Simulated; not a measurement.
# Dielectric response of KF (110) films, part 2 of 5

Wanted: ε of rocksalt KF (110) by finite fields on slabs, and the band edges against the vacuum where run.

Plane-wave DFT, LDA, built-in PAW (set soft_1); PAW set soft_1 (the session's first sound run).

So far, gap on the k-mesh (eV): step 2 (relaxation, 10 atoms, units 5) 4.88.

**3. Single point on the relaxed film, 10 atoms, units 5**

The film was relaxed beforehand; a single point on the relaxed positions gives its levels and potential.

input.yaml

```yaml
crystal:
  lattice:
    - [3.78302128, 0.0, 0.0]
    - [0.0, 5.35, 0.0]
    - [0.0, 0.0, 25.5660425587]
  atoms:
    - { symbol: K, position: [0.5, 0.5, 0.3647354607] }
    - { symbol: F, position: [0.5, 0.0, 0.3661405056] }
    - { symbol: K, position: [0.0, 0.0, 0.4294679593] }
    - { symbol: F, position: [0.0, 0.5, 0.4286767638] }
    - { symbol: K, position: [0.5, 0.5, 0.5000000001] }
    - { symbol: F, position: [0.5, 0.0, 0.5000000005] }
    - { symbol: K, position: [0.0, 0.0, 0.5705320413] }
    - { symbol: F, position: [0.0, 0.5, 0.5713232353] }
    - { symbol: K, position: [0.5, 0.5, 0.6352645393] }
    - { symbol: F, position: [0.5, 0.0, 0.6338594941] }
kpoints:
  mp_grid: { grid: [8, 6, 1] }
hamiltonian:
  xc: lda
  pseudopotentials: { kind: paw, paw: { folder: soft_1 }, xc_functional: pbe }
scf:
  occupations: { method: fixed }
  convergence: { dr2_threshold: 1.0e-09 }
efield:
  axis: 3
  dipole_correction: true
  ramp_position: 0.97
  ramp_width: 0.06
output:
  eigenvalues: true
  write_potential: true
  write_density: true
  volumetric_format: npy
```

Started as:

```bash
> dft run input.yaml --threads 4 --pin off --max-ram 8192MiB --backend cpu --events-out ev --progress --plain --runs-dir out
```

Numbers of over 12 decimals in the logs are rounded to 6 here.

Output:

```text
[...]
Crystal: 10 atoms, lattice volume = 517.435 Å³
Basis set: ecut = 420 eV, 10061 PW (Γ)
Bands: 50, of which v1, the nominal top of the filled ones, is band 40 counted from 1 (39 counted from 0)
Symmetry: 4 space group operations
k-points: 20 of 48
[...]
SCF iter   1: F=—  HF=-11469.827490 eV  |F-HF|=—  |Δ(HF+E_count)|=         —  Δρ=5.65e-2  dr2=2.03e1  ethr=3.10e-3  p=-0.000 e·Å  D=-2.13e-14 V/Å  ΔV_dip=0.00 eV  dr2_dipole=4.93e-10  V_vac-E_F(+/−)=13.58/13.58 eV  ⟨swp⟩=6.3  Hψ=3620  notcnv=0  defer=149
[...]
SCF iter  11: F=-11462.481168 eV  HF=-11462.481168 eV  |F-HF|=1.29e-10  |Δ(HF+E_count)|=   2.52e-9  Δρ=2.79e-7  dr2=2.56e-10  ethr=1.25e-12  p=-0.000 e·Å  D=-1.51e-8 V/Å  ΔV_dip=0.00 eV  dr2_dipole=5.36e-15  V_vac-E_F(+/−)=5.98/5.98 eV  ⟨swp⟩=19.8  Hψ=5162  notcnv=0
SCF 1 converged in 11 iterations: F = -11462.481168 eV  dr2 = 2.56e-10
[...]
SCF converged after 11 iterations
Free energy (F): -11462.481168 eV
[...]
Internal energy: -11462.481168 eV  (E = F + TS)
E sigma→0 (E₀):  -11462.481168 eV
Fermi energy:    -3.175986 eV
Dipole field:    D = 0.000000 V/Å  (p = 0.000000 e·Å, saw-weighted, corrected)
Work function:   Φ+ = 5.9811 eV   Φ− = 5.9811 eV
[...]
--- Band table (eV; the first three rows and the last of 20) ---
  k-point 0: bands = [... 36 lower, -3.3678, -3.2737, -3.2376, -3.1760, 1.7073, 1.8790, 2.8213, 3.2896, ... 6 higher]
  k-point 1: bands = [... 36 lower, -3.4482, -3.2782, -3.2433, -3.1817, 1.8871, 2.0309, 2.9867, 3.4731, ... 6 higher]
  k-point 2: bands = [... 36 lower, -3.4569, -3.2887, -3.2549, -3.1928, 2.3395, 2.4344, 3.4473, 3.8941, ... 6 higher]
  k-point 19: bands = [... 36 lower, -3.4533, -3.3680, -3.2716, -3.2673, 4.4627, 4.4712, 4.9747, 5.0103, ... 6 higher]
```

It took 16 s on 4 threads of Arm Neoverse V2, shared host; peak memory 1.1 GiB; 62 s of CPU time.

In the SCF lines HF is the Harris–Foulkes energy and dr2 the Hartree energy of the density residual, in eV; the loop may stop once dr2 is under the threshold and the program's other checks hold. Hψ counts applications of the Hamiltonian.

This step gave:

* dipole along the normal: 1.32e-7 e·Å

Running mean over 1.892 Å of the planar mean; the ramp of the sawtooth is left out. The electron's electrostatic potential energy less the highest filled level by z:

z (Å), electron's electrostatic potential energy less the highest filled level (eV) and a bar:
```
      3.0       5.98 ##############################
      3.5       5.98 ##############################
      4.0       5.98 ##############################
      4.5       5.98 ##############################
      5.0       5.98 ##############################
      5.5       5.98 ##############################
      6.0       5.98 ##############################
      6.5       5.98 ##############################
      7.0       5.95 ##############################
      7.5       5.83 #############################
      8.0       5.04 #########################
      8.5       3.09 ###############
      9.0       1.49 #######
      9.5       0.82 ####
     10.0       0.10 
     10.5       0.28 #
     11.0       0.90 ####
     11.5       0.84 ####
     12.0       0.76 ####
     12.5       0.94 ####
     13.0       0.96 #####
     13.5       0.77 ####
     14.0       0.81 ####
     14.5       0.93 ####
     15.0       0.38 ##
     15.5       0.06 
     16.0       0.71 ###
     16.5       1.38 #######
     17.0       2.82 ##############
     17.5       4.84 ########################
     18.0       5.79 #############################
     18.5       5.95 ##############################
     19.0       5.97 ##############################
     19.5       5.98 ##############################
     20.0       5.98 ##############################
     20.5       5.98 ##############################
     21.0       5.98 ##############################
     21.5       5.98 ##############################
     22.0       5.98 ##############################
     22.5       5.98 ##############################
```

The gap is 4.88 eV, with the valence edge 5.98 eV and the conduction edge 1.10 eV under the upper vacuum level.

**4. Single point, 10 atoms, units 5, field 0.1 V/Å**

A sawtooth potential applies the field, turning back in the middle of the vacuum. With the dipole correction the typed value is the field outside the slab. The induced dipole is small, so the SCF threshold is tight.

input.yaml, as its differences from that of step 3:

```diff
@@ -23,3 +23,3 @@
   occupations: { method: fixed }
-  convergence: { dr2_threshold: 1.0e-09 }
+  convergence: { dr2_threshold: 1.0e-10 }
 efield:
@@ -29,4 +29,4 @@
   ramp_width: 0.06
+  amplitude: 0.1
 output:
-  eigenvalues: true
   write_potential: true
```

Output:

```text
[...]
Crystal: 10 atoms, lattice volume = 517.435 Å³
Basis set: ecut = 420 eV, 10061 PW (Γ)
Bands: 50, of which v1, the nominal top of the filled ones, is band 40 counted from 1 (39 counted from 0)
Symmetry: 4 space group operations
k-points: 20 of 48
[...]
SCF iter   1: F=—  HF=-11469.832352 eV  |F-HF|=—  |Δ(HF+E_count)|=         —  Δρ=5.65e-2  dr2=2.03e1  ethr=3.10e-3  p=0.112 e·Å  D=3.90e-2 V/Å  ΔV_dip=-1.00 eV  dr2_dipole=2.00e-3  V_vac-E_F(+/−)=14.21/12.87 eV  ⟨swp⟩=6.3  Hψ=3640  notcnv=0  defer=152
[...]
SCF iter  12: F=-11462.483881 eV  HF=-11462.483881 eV  |F-HF|=4.91e-11  |Δ(HF+E_count)|=  2.93e-10  Δρ=8.38e-8  dr2=1.63e-11  ethr=1.00e-12  p=0.054 e·Å  D=1.90e-2 V/Å  ΔV_dip=-0.49 eV  dr2_dipole=1.49e-15  V_vac-E_F(+/−)=6.74/4.89 eV  ⟨swp⟩=20.2  Hψ=5098  notcnv=0
SCF 1 converged in 12 iterations: F = -11462.483881 eV  dr2 = 1.63e-11
[...]
SCF converged after 12 iterations
[...]
Free energy (F): -11462.483881 eV
[...]
Internal energy: -11462.483881 eV  (E = F + TS)
E sigma→0 (E₀):  -11462.483881 eV
Fermi energy:    -3.046815 eV
Dipole field:    D = 0.018982 V/Å  (p = 0.054279 e·Å, saw-weighted, corrected)
Work function:   not extracted (applied field tilts the vacuum); planar V_es + V_field profile in the machine report
[...]
--- Band table (eV; the first three rows and the last of 20) ---
  k-point 0: bands = [... 36 lower, -3.3646, -3.2042, -3.1854, -3.0468, 1.4912, 2.0576, 2.4774, 3.2102, ... 6 higher]
  k-point 1: bands = [... 36 lower, -3.3703, -3.3066, -3.1896, -3.0526, 1.6539, 2.2297, 2.6312, 3.4008, ... 6 higher]
  k-point 2: bands = [... 36 lower, -3.4988, -3.3816, -3.1998, -3.0639, 2.0793, 2.6677, 3.0661, 3.8637, ... 6 higher]
  k-point 19: bands = [... 36 lower, -3.5487, -3.4356, -3.2516, -3.1041, 4.2163, 4.7121, 4.7955, 4.8909, ... 6 higher]
```

Wall time 16 s (4 threads); peak memory 1.1 GiB; 62 s of CPU time.

Numbers from this step:

```yaml
gap_on_the_k_mesh: 4.538 eV
dipole_along_the_normal: 0.05428 e·Å
```

The dipole is 0.0543 e·Å, and the gap on the mesh 4.538 eV.

**5. Single point, 10 atoms, units 5, field -0.1 V/Å**

input.yaml, as its differences from that of step 4:

```diff
@@ -29,3 +29,3 @@
   ramp_width: 0.06
-  amplitude: 0.1
+  amplitude: -0.1
 output:
```

Output:

```text
[...]
Crystal: 10 atoms, lattice volume = 517.435 Å³
Basis set: ecut = 420 eV, 10061 PW (Γ)
Bands: 50, of which v1, the nominal top of the filled ones, is band 40 counted from 1 (39 counted from 0)
Symmetry: 4 space group operations
k-points: 20 of 48
[...]
k-point 0: bands = [... 36 lower, -3.3646, -3.2042, -3.1854, -3.0468, 1.4912, 2.0576, 2.4774, 3.2102, ... 6 higher]
  k-point 1: bands = [... 36 lower, -3.3703, -3.3066, -3.1896, -3.0526, 1.6539, 2.2297, 2.6312, 3.4008, ... 6 higher]
  k-point 2: bands = [... 36 lower, -3.4988, -3.3816, -3.1998, -3.0639, 2.0793, 2.6677, 3.0661, 3.8637, ... 6 higher]
  k-point 19: bands = [... 36 lower, -3.5487, -3.4356, -3.2516, -3.1041, 4.2163, 4.7121, 4.7955, 4.8909, ... 6 higher]
[key lines of the parts left out:]
SCF converged after 12 iterations
Free energy (F): -11462.483881 eV
Fermi energy:    -3.046815 eV
Dipole field:    D = -0.018982 V/Å  (p = -0.054279 e·Å, saw-weighted, corrected)
```

The job ended after 16 s (4 threads; peak memory 1.1 GiB; 62 s of CPU time).

The dipole is -0.0543 e·Å, and the gap on the mesh 4.538 eV.

**6. Response with the atoms held, 10 atoms, units 5**

This step: plane-wave DFT, LDA, built-in PAW (set soft_1); response to a field along the normal, atoms held; PAW set soft_1.

The two fields give this film's response with the atoms held: the electronic part.

This step gave:

| Property | Result |
| --- | --- |
| equivalent conductor thickness p/(ε₀AE) | 4.853 Å |
| distance between the outer atoms | 6.916 Å |
| thickness | 9.458 Å |

Local field over the applied field, running mean. From the potentials at -0.1 and 0.1 V/Å; running mean over 1.892 Å, taken twice. Local field over applied field against z:

z (Å), local field over applied field and a bar from the least value:
```
      4.5      1.000 ##############################
      5.0      0.999 ##############################
      5.5      0.998 ##############################
      6.0      0.994 ##############################
      6.5      0.982 #############################
      7.0      0.951 ###########################
      7.5      0.888 ########################
      8.0      0.791 ###################
      8.5      0.675 ############
      9.0      0.566 ######
      9.5      0.490 ##
     10.0      0.457 
     10.5      0.456 
     11.0      0.469 #
     11.5      0.483 ##
     12.0      0.491 ##
     12.5      0.493 ##
     13.0      0.493 ##
     13.5      0.491 ##
     14.0      0.484 ##
     14.5      0.471 #
     15.0      0.457 
     15.5      0.455 
     16.0      0.483 ##
     16.5      0.553 #####
     17.0      0.659 ###########
     17.5      0.777 ##################
     18.0      0.877 #######################
     18.5      0.945 ###########################
     19.0      0.979 #############################
     19.5      0.993 ##############################
     20.0      0.998 ##############################
     20.5      0.999 ##############################
     21.0      1.000 ##############################
```

Electrons, planar mean, per unit field. Induced electron density against z:

z (Å), induced electron density (e/Å³ per V/Å) and a bar from the least value:
```
      4.5    0.00000 ###############
      5.0    0.00000 ###############
      5.5    0.00001 ###############
      6.0    0.00002 ###############
      6.5    0.00006 ################
      7.0    0.00019 ################
      7.5    0.00054 ##################
      8.0    0.00143 #######################
      8.5    0.00281 ##############################
      9.0    0.00143 #######################
      9.5    0.00023 ################
     10.0   -0.00088 ###########
     10.5    0.00077 ###################
     11.0   -0.00018 ##############
     11.5   -0.00148 #######
     12.0    0.00074 ###################
     12.5    0.00062 ##################
     13.0   -0.00035 #############
     13.5   -0.00109 #########
     14.0    0.00136 ######################
     14.5    0.00016 ################
     15.0   -0.00061 ############
     15.5    0.00064 ###################
     16.0    0.00006 ################
     16.5   -0.00095 ##########
     17.0   -0.00289 
     17.5   -0.00160 #######
     18.0   -0.00062 ############
     18.5   -0.00022 ##############
     19.0   -0.00007 ###############
     19.5   -0.00002 ###############
     20.0   -0.00001 ###############
     20.5    0.00000 ###############
     21.0    0.00000 ###############
```

By hand: between -0.1 and 0.1 V/Å the dipole changes by 0.1086 e·Å, a slope of 0.5428 e·Å²/V. A perfect conductor of thickness t has p = ε₀AEt, so t = 180.95 × 0.5428 / 20.239 = 4.85 Å (e/ε₀ = 180.95 V·Å, A in Å²).

The induced dipole is that of a conductor 4.85 Å thick.

[end of part 2 of 5]

[Logs are printed without paths, hosts, clocks, repeated set-up lines and the standing remarks that a program may print on its own settings, such as how far it seeks lower states.]

[Hosts, paths, dates, database ids (printed as entryN), source tags and the programs' standing remarks are cut or masked in the printed files.]

[Maps of the electrostatic potential energy from the program leave out the sawtooth potential of an applied field or a dipole correction, so their vacuum need not be flat; planar profiles and work functions include it.]
